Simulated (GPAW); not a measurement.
# AlAs (honeycomb monolayer): G0W0 on several meshes in GPAW

Wanted: mesh dependence and cost of G0W0 for AlAs (honeycomb monolayer).

Calculated with GPAW 26.7.0; PBE and many-body steps on it, plane waves.

### Step 1. The starting structure

The cell holds 2 atoms: 1 Al and 1 As. Its edges and angles: a = 4.063 Å, b = 4.063 Å, c = 11.400 Å, α = 90.0°, β = 90.0°, γ = 120.0°. Vacuum lies along c.

Coordinates:

```
Al As
1.0
     4.06327    0.00000    0.00000
    -2.03164    3.51890    0.00000
     0.00000    0.00000   11.40000
Al As
1 1
Direct
  0.33333 0.66667 0.48029
  0.66667 0.33333 0.51972
```

The structure was relaxed with PBE. The runs that relaxed it are not among those shown.

### Step 2. Empty states on the mesh, 9×9×1 mesh, 380 bands

This step: GPAW 26.7.0; DFT, PBE, plane waves, PAW.

The sums over transitions need many empty states on a uniform mesh; this step solves for them.

Contents of run.py:

```python
import json
import numpy as np
from gpaw.mpi import world
from gpaw import GPAW

calc = GPAW('gs.gpw').fixed_density(kpts={'size': (9, 9, 1), 'gamma': True},
    parallel={'domain': 1, 'band': 1},
    txt='nscf.txt')
calc.diagonalize_full_hamiltonian(nbands=380)
calc.write('full.gpw', mode='all')
res = {}
kpts = calc.get_ibz_k_points()
res['kpts'] = kpts
res['eigenvalues'] = [calc.get_eigenvalues(kpt=k) for k in range(len(kpts))]
res['n_electrons'] = calc.get_number_of_electrons()

if world.rank == 0:
    with open('result.json', 'w') as f:
        json.dump(res, f, default=lambda x: x.tolist())
```

Run with:

```sh
$ mpirun -n 4 gpaw python run.py
```

Numbers of over 12 decimals in the logs are rounded to 6 here.

Log:

```text
Diagonalizing LCAO Hamiltonian
Converting LCAO to pw mode
convergence criteria:
- Maximum integral of absolute [eigenst]ate change: 4e-08 eV^2 / valence electron
maximum number of iterations: 100

SCF iterations
|iter     |     time |      energy | eigst |  dens |
|iter:   1|  |             | +0.87 |       |
|iter:   2|  |             | -0.03 |       |
|iter:   3|  |             | -0.98 |       |
[...]
|iter:   8|  |             | -6.17 |       |
|iter:   9|  |             | -6.96 |       |
|iter:  10|  |             | -7.73c|       |
SCF steps: 10
  __  _  _
 | _ |_)|_||  |
 |__||  | ||/\| - 26.7.0

Input parameters:
  mode=PW(ecut=450.000000),
  convergence={'density': 1e-06, 'bands': -3},
  gpts=array([20, 20, 56]),
  kpts=MonkhorstPack(size=(9, 9, 1), gamma=True),
  maxiter=100,
  nbands=11,
  occupations=Occupations(name='fermi-dirac', width=0.001, fixmagmom=False),
  parallel={'domain': 1, 'band': 1},
  xc=XC(name='PBE')
Matrix size: 3511x3511
# Writing to full.gpw (mode='all')
  [... matrices ...]

timing:  # [seconds]
  Total: 114.057  # ━━━━━━━━━━━━━━━━━━━━━━━━━━━━━━━━━━━━━━━━━━━━━━━━━━━━━━━━━
```

Wall time 2 min (4 MPI ranks of Arm Neoverse V1, shared host); peak memory 4.7 GiB; 7.8 min of CPU time.

Numbers from this step:

```yaml
gap: 1.676 eV
k_of_the_valence_top: 0.3333, 0.3333, 0
k_of_the_conduction_bottom: 0, 0, 0
least_direct_gap: 2.149 eV
k_points_computed: 12
lowest_point_of_the_top_converged_band_above_the_valence_top: 100.7975 eV
```

On this mesh the gap is 1.676 eV.

### Step 3. 9×9×1

G0W0 replaces the xc potential by the self-energy, built once from these orbitals. Only a window of levels is corrected, while the sums run over the empty bands that the input names.

This step: G0W0 on PBE, plane waves, PAW.

Contents of run.py:

```python
import json
import numpy as np
from gpaw.mpi import world
from gpaw.response.g0w0 import G0W0

gw = G0W0('full.gpw',
    filename='gw',
    kpts=[0, 6],
    bands=(2, 6),
    ecut=60,
    nbands=172,
    truncation='2D',
    integrate_gamma='sphere',
    q0_correction=True,
    frequencies={'type': 'nonlinear', 'domega0': 0.15, 'omega2': 15.0},
    eta=0.1,
    nblocksmax=True)
gw.calculate()
res = {mode: {k: v for k, v in r.items() if k != 'sigma_eskwn'}
       for mode, r in gw.all_results.items()}

if world.rank == 0:
    with open('result.json', 'w') as f:
        json.dump(res, f, default=lambda x: x.tolist())
```

Run with:

```sh
$ mpirun -n 4 gpaw python run.py
```

Log:

```text
Using integrator: PointIntegrator
NonLinearFrequencyDescriptor(from 0.000 to 72.497 eV, 162 points)
Nonperiodic BCs:  [False False  True]
Using integrator: PointIntegrator
NonLinearFrequencyDescriptor(from 0.000 to 72.497 eV, 162 points)
Nonperiodic BCs:  [False False  True]
Applying analytical 2D correction to W:
    Evaluating Gamma point contribution to W on a 13x13x1 grid
  ___  _ _ _
 |   || | | |
 | | || | | |
 |__ ||_____|
 |___|

BZ k-points: Symmetries present (total): 6

  [... matrices ...]
81 k-points: 9 x 9 x 1 Monkhorst-Pack grid
12 k-points in the irreducible part of the Brillouin zone
       k-points in crystal coordinates                weights
   0:     0.00000000    0.00000000    0.00000000          1/81
   1:     0.11111111    0.00000000    0.00000000          6/81
   2:     0.22222222   -0.11111111    0.00000000          6/81
   3:     0.22222222    0.00000000    0.00000000          6/81
   4:     0.33333333   -0.11111111    0.00000000         12/81
   5:     0.33333333    0.00000000    0.00000000          6/81
   6:     0.33333333    0.33333333    0.00000000          2/81
   7:     0.44444444   -0.22222222    0.00000000          6/81
   8:     0.44444444   -0.11111111    0.00000000         12/81
   9:     0.44444444    0.00000000    0.00000000          6/81
          ...
  11:     0.44444444    0.44444444    0.00000000          6/81

Distributing spins, k-points and bands (1 x 2 x 4) over 1 process
Number of blocks: 4

Quasi particle states:
k-points (IBZ indices): [0, 6]
Band range: (2, 6)
  [... matrices ...]
Computational parameters:
Plane wave cut-off: 60 eV
Number of bands: 172
Coulomb cutoff: 2D
Broadening: 0.1 eV

fxc modes: GW
Kernel: RPA
Using full-frequency real axis integration
Summing all q:

Calculating screened Coulomb potential
2D Coulomb truncation
NonLinearFrequencyDescriptor(from 0.000 to 72.497 eV, 162 points)
Removing empty qpoint cache files...

Calculating chi0 body with:
    Ground state adapter containing:
    Number of spins: 1
    Number of kpoints: 81
    Number of irreducible kpoints: 12
    Number of completely occupied states: 4
    Number of partially occupied states: 4
    Occupied states memory: 1.3671875 M / cpu

    Linear response parametrization:
    q_c: [0.0, 0.0, 0.0]
    Number of frequency points: 162
    Planewave cutoff: 60.0
    Number of bands: 172
    Number of planewaves: 189
    Broadening (eta): 0.1
    comm.size: 4
    kncomm.size: 1
    blockcomm.size: 4

    Memory estimate of potentially large arrays:
        chi0_wGG: 22.074898 M / cpu
Integrating chi0 body.

Symmetries of q_c:
    Direct symmetries (Uq -> q): 6
    Indirect symmetries (TUq -> q): 6
In total 12 allowed symmetries.

  [... matrices ...]
12 groups of equivalent kpoints. 85.185185% reduction.

Integral kind: spectral function
Integrating chi0 head and wings.

Symmetries of q_c:
    Direct symmetries (Uq -> q): 6
    Indirect symmetries (TUq -> q): 6
In total 12 allowed symmetries.

  [... matrices ...]
12 groups of equivalent kpoints. 85.185185% reduction.

Integral kind: spectral function wings

Calculating chi0 body with:
    Ground state adapter containing:
    Number of spins: 1
    Number of kpoints: 81
    Number of irreducible kpoints: 12
    Number of completely occupied states: 4
    Number of partially occupied states: 4
    Occupied states memory: 1.3671875 M / cpu

[... the further q-points ...]

Results:
f:      Occupation numbers
eps:     KS-eigenvalues [eV]
vxc:     KS vxc [eV]
exx:     Exact exchange [eV]
sigma:   Self-energies [eV]
dsigma:  Self-energy derivatives
Z:       Renormalization factors
qp:      QP-energies [eV]

k-point 0 (0): (0.000, 0.000, 0.000)                GW
band       f     eps     vxc     exx   sigma  dsigma       Z      qp
                                                                   GW
   2   1.000  -3.131 -13.840 -15.801   1.072  -0.364   0.733  -3.783
   3   1.000  -3.131 -13.840 -15.801   1.072  -0.364   0.733  -3.783
   4   0.000  -0.883 -11.792  -8.094  -2.616  -0.334   0.749  -0.072
   5   0.000   1.177  -5.917  -3.148  -2.239  -0.276   0.784   1.593

k-point 1 (6): (0.333, 0.333, 0.000)                GW
band       f     eps     vxc     exx   sigma  dsigma       Z      qp
                                                                   GW
   2   1.000  -5.749 -11.686 -14.852   2.002  -0.510   0.662  -6.519
   3   1.000  -2.559 -11.880 -13.792   0.905  -0.388   0.721  -3.285
   4   0.000  -0.410  -8.866  -5.244  -2.905  -0.379   0.725   0.110
   5   0.000   2.479  -6.892  -3.212  -3.097  -0.354   0.739   2.911
```

Wall time 1.8 min (4 MPI ranks); peak memory 1.6 GiB.

This step gave:

| Item | Value |
| --- | --- |
| G0W0 gap on the points computed | 3.213 eV |
| least direct G0W0 gap on the computed points | 3.395 eV |
| Z at the valence top | 0.7206 |
| Z at the conduction bottom | 0.7494 |
| starting gap on the mesh | 1.676 eV |
| k of the valence top | 0.3333, 0.3333, 0 |
| k of the conduction bottom | 0, 0, 0 |

The gap on the mesh goes from 1.68 eV to 3.21 eV, a correction of +1.54 eV.

### Step 4. Empty states on the mesh, 6×6×1 mesh, 182 bands

This step: DFT, PBE, plane waves, PAW.

Contents of run.py:

```python
import json
import numpy as np
from gpaw.mpi import world
from gpaw import GPAW

calc = GPAW('gs.gpw').fixed_density(kpts={'size': (6, 6, 1), 'gamma': True},
    nbands=212,
    convergence={'bands': 182},
    txt='nscf.txt')
calc.write('full.gpw', mode='all')
res = {}
kpts = calc.get_ibz_k_points()
res['kpts'] = kpts
res['eigenvalues'] = [calc.get_eigenvalues(kpt=k) for k in range(len(kpts))]
res['n_electrons'] = calc.get_number_of_electrons()

if world.rank == 0:
    with open('result.json', 'w') as f:
        json.dump(res, f, default=lambda x: x.tolist())
```

Run with:

```sh
$ mpirun -n 4 gpaw python run.py
```

Log:

```text
Diagonalizing LCAO Hamiltonian
Converting LCAO to pw mode
convergence criteria:
- Maximum integral of absolute [eigenst]ate change: 4e-08 eV^2 / valence electron
maximum number of iterations: 100

SCF iterations
|iter     |     time |      energy | eigst |  dens |
|iter:   1|  |             | +4.80 |       |
|iter:   2|  |             | +3.60 |       |
|iter:   3|  |             | +2.47 |       |
[...]
|iter:  15|  |             | -6.83 |       |
|iter:  16|  |             | -7.27 |       |
|iter:  17|  |             | -7.55c|       |
SCF steps: 17
  __  _  _
 | _ |_)|_||  |
 |__||  | ||/\| - 26.7.0

Input parameters:
  mode=PW(ecut=450.000000),
  convergence={'bands': 182},
  gpts=array([20, 20, 56]),
  kpts=MonkhorstPack(size=(6, 6, 1), gamma=True),
  maxiter=100,
  nbands=212,
  occupations=Occupations(name='fermi-dirac', width=0.001, fixmagmom=False),
  parallel={},
  xc=XC(name='PBE')
# Writing to full.gpw (mode='all')
  [... matrices ...]

timing:  # [seconds]
  Total: 0.045  # ━━━━━━━━━━━━━━━━━━━━━━━━━━━━━━━━━━━━━━━━━━━━━━━━━━━━━━━━━━━
```

Run time: 48 s. Hardware: 4 MPI ranks; peak memory 0.93 GiB.

Numbers from this step:

```yaml
gap: 1.676 eV
k_of_the_valence_top: 0.3333, 0.3333, 0
k_of_the_conduction_bottom: 0, 0, 0
least_direct_gap: 2.149 eV
k_points_computed: 7
lowest_point_of_the_top_converged_band_above_the_valence_top: 59.6277 eV
```

On this mesh the gap is 1.676 eV.

### Step 5. 6×6×1

This step: G0W0 on PBE, plane waves, PAW.

Contents of run.py:

```python
import json
import numpy as np
from gpaw.mpi import world
from gpaw.response.g0w0 import G0W0

gw = G0W0('full.gpw',
    filename='gw',
    kpts=[0, 4],
    bands=(2, 6),
    ecut=60,
    nbands=172,
    truncation='2D',
    integrate_gamma='sphere',
    q0_correction=True,
    frequencies={'type': 'nonlinear', 'domega0': 0.15, 'omega2': 15.0},
    eta=0.1,
    nblocksmax=True)
gw.calculate()
res = {mode: {k: v for k, v in r.items() if k != 'sigma_eskwn'}
       for mode, r in gw.all_results.items()}

if world.rank == 0:
    with open('result.json', 'w') as f:
        json.dump(res, f, default=lambda x: x.tolist())
```

Run with:

```sh
$ mpirun -n 4 gpaw python run.py
```

Log:

```text
Using integrator: PointIntegrator
NonLinearFrequencyDescriptor(from 0.000 to 72.497 eV, 162 points)
Nonperiodic BCs:  [False False  True]
Using integrator: PointIntegrator
NonLinearFrequencyDescriptor(from 0.000 to 72.497 eV, 162 points)
Nonperiodic BCs:  [False False  True]
Applying analytical 2D correction to W:
    Evaluating Gamma point contribution to W on a 17x17x1 grid
  ___  _ _ _
 |   || | | |
 | | || | | |
 |__ ||_____|
 |___|

BZ k-points: Symmetries present (total): 6

  [... matrices ...]
36 k-points: 6 x 6 x 1 Monkhorst-Pack grid + [1/12,1/12,0.000000]
7 k-points in the irreducible part of the Brillouin zone
       k-points in crystal coordinates                weights
   0:     0.00000000    0.00000000    0.00000000          1/36
   1:     0.16666667    0.00000000    0.00000000          6/36
   2:     0.33333333   -0.16666667    0.00000000          6/36
   3:     0.33333333    0.00000000    0.00000000          6/36
   4:     0.33333333    0.33333333    0.00000000          2/36
   5:     0.50000000    0.33333333    0.00000000         12/36
   6:     0.50000000    0.50000000    0.00000000          3/36

Distributing spins, k-points and bands (1 x 2 x 4) over 1 process
Number of blocks: 4

Quasi particle states:
k-points (IBZ indices): [0, 4]
Band range: (2, 6)
  [... matrices ...]
Computational parameters:
Plane wave cut-off: 60 eV
Number of bands: 172
Coulomb cutoff: 2D
Broadening: 0.1 eV

fxc modes: GW
Kernel: RPA
Using full-frequency real axis integration
Summing all q:

Calculating screened Coulomb potential
2D Coulomb truncation
NonLinearFrequencyDescriptor(from 0.000 to 72.497 eV, 162 points)
Removing empty qpoint cache files...

Calculating chi0 body with:
    Ground state adapter containing:
    Number of spins: 1
    Number of kpoints: 36
[...]
q_c: [1.3877787807814457e-17, 1.3877787807814457e-17, 0.0]
    Number of frequency points: 162
    Planewave cutoff: 60.0
    Number of bands: 172
    Number of planewaves: 189
    Broadening (eta): 0.1
    comm.size: 4
    kncomm.size: 1
    blockcomm.size: 4

    Memory estimate of potentially large arrays:
        chi0_wGG: 22.074898 M / cpu
Integrating chi0 body.

Symmetries of q_c:
    Direct symmetries (Uq -> q): 6
    Indirect symmetries (TUq -> q): 6
In total 12 allowed symmetries.

  [... matrices ...]
7 groups of equivalent kpoints. 80.555556% reduction.

Integral kind: spectral function
Integrating chi0 head and wings.

Symmetries of q_c:
    Direct symmetries (Uq -> q): 6
    Indirect symmetries (TUq -> q): 6
In total 12 allowed symmetries.

  [... matrices ...]
7 groups of equivalent kpoints. 80.555556% reduction.

Integral kind: spectral function wings

Calculating chi0 body with:
    Ground state adapter containing:
    Number of spins: 1
    Number of kpoints: 36
    Number of irreducible kpoints: 7
    Number of completely occupied states: 4
    Number of partially occupied states: 4
[... the further q-points ...]

Results:
f:      Occupation numbers
eps:     KS-eigenvalues [eV]
vxc:     KS vxc [eV]
exx:     Exact exchange [eV]
sigma:   Self-energies [eV]
dsigma:  Self-energy derivatives
Z:       Renormalization factors
qp:      QP-energies [eV]

k-point 0 (0): (0.000, 0.000, 0.000)                GW
band       f     eps     vxc     exx   sigma  dsigma       Z      qp
                                                                   GW
   2   1.000  -3.131 -13.840 -15.854   1.081  -0.350   0.741  -3.823
   3   1.000  -3.131 -13.840 -15.854   1.081  -0.350   0.741  -3.823
   4   0.000  -0.883 -11.792  -8.024  -2.651  -0.331   0.751  -0.044
[...]
k-point 1 (4): (0.333, 0.333, 0.000)                GW
band       f     eps     vxc     exx   sigma  dsigma       Z      qp
                                                                   GW
[...]
4   0.000  -0.410  -8.866  -5.241  -2.890  -0.380   0.725   0.122
   5   0.000   2.479  -6.892  -3.213  -3.080  -0.331   0.751   2.929
```

Wall time 40 s (4 MPI ranks); peak memory 1.4 GiB; 2.7 min of CPU time.

This step gave:

| Quantity | Value |
| --- | --- |
| G0W0 gap on the points computed | 3.256 eV |
| least direct G0W0 gap on the computed points | 3.422 eV |
| Z at the valence top | 0.7206 |
| Z at the conduction bottom | 0.7512 |
| starting gap on the mesh | 1.676 eV |
| k of the valence top | 0.3333, 0.3333, 0 |
| k of the conduction bottom | 0, 0, 0 |

Against G0W0 in GPAW (9×9×1 mesh, 172 bands, screening to 60 eV, full frequency, Hilbert transform), the gap moves by +0.043 eV.

### Step 6. The runs together

Times are wall times on 4 MPI ranks of Arm Neoverse V1, shared host, good to a factor of about two.

| run | mesh | bands | screening cutoff (eV) | DFT gap (eV) | gap on the mesh (eV) | direct (eV) | time |
| --- | --- | --- | --- | --- | --- | --- | --- |
| 9×9×1 | 9×9×1 | 172 | 60 | 1.676 | 3.213 | 3.395 | 1.8 min |
| 6×6×1 | 6×6×1 | 172 | 60 | 1.676 | 3.256 | 3.422 | 40 s |

### Step 7. Outcome

```yaml
9x9x1: 3.213 eV
6x6x1: 3.256 eV
known_limits: not at the basis limit; no spin-orbit coupling
```

**Reading.** 6×6×1: +0.043 eV against 9×9×1. Bands and cutoff are finite, so the gap is not at the basis limit. The miss can reach some tenths of an eV and take either sign; the mesh is an error of its own. These stock PAW sets were not made for GW; the filled d or f shell of As lies in the frozen core, which bears on start and correction. In the G0W0 runs levels were corrected at 2 k points alone, so a gap called «on the mesh» is the least over those, and an edge elsewhere would be missed. The many-body steps are scalar-relativistic: spin-orbit coupling is not in them.

[Paths, hosts, dates, memory and timing lines, banners, echoed tables and standing remarks are left out of the program output.]

[Logs are printed without paths, hosts, clocks, repeated set-up lines and the standing remarks that a program may print on its own settings, such as how far it seeks lower states.]

[Runs of the session that timed out or met a known fault of the program may be left out.]

[Hosts, paths, dates, database ids (printed as entryN), source tags and the programs' standing remarks are cut or masked in the printed files.]
